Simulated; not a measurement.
Records of electronic-structure calculations.

NaHCl2: relaxing a made-up structure. It takes space group R-3m (No. 166, trigonal). Conventional cell: a = 4.333 Å, b = 4.333 Å, c = 17.774 Å, α = 90.00°, β = 90.00°, γ = 120.00°. Nearest to Cl lie 1 H at 1.56 Å and 3 Na at 2.87 Å. Nearest to Na lie 6 Cl at 2.87 Å. Nearest to H lie 2 Cl at 1.56 Å. Farther neighbours and most contacts between anions are not listed. The calculation used DFT, PBE, plane-wave PAW, files of the set soft_1, scalar-relativistic, no spin, cell and ions relaxed at zero pressure; PAW set soft_1 (and 1 further level or step), with cutoff 420 eV, 8×8×8 k-mesh, Fermi-Dirac occupations, smearing width 0.05 eV, PAW set soft 1 in one of its runs. The space group, relaxed is R-3m and the conventional cell is a = 4.333, b = 4.333, c = 17.774 Å; α = 90.0°, β = 90.0°, γ = 120.0°. The volume per atom is 24.08 Å³ (guess 20.79). It took 2 runs, 6.9 s in all on 4 threads of Intel Xeon Platinum 8488C (Sapphire Rapids), shared host (the runs of this entry). NaHCl2 relaxes to R-3m with a = 4.333, b = 4.333 and c = 17.774 Å. The guessed volume was 14 % too small.

[Hosts, paths, dates, database ids (printed as entryN), source tags and the programs' standing remarks are cut or masked in the printed files.]
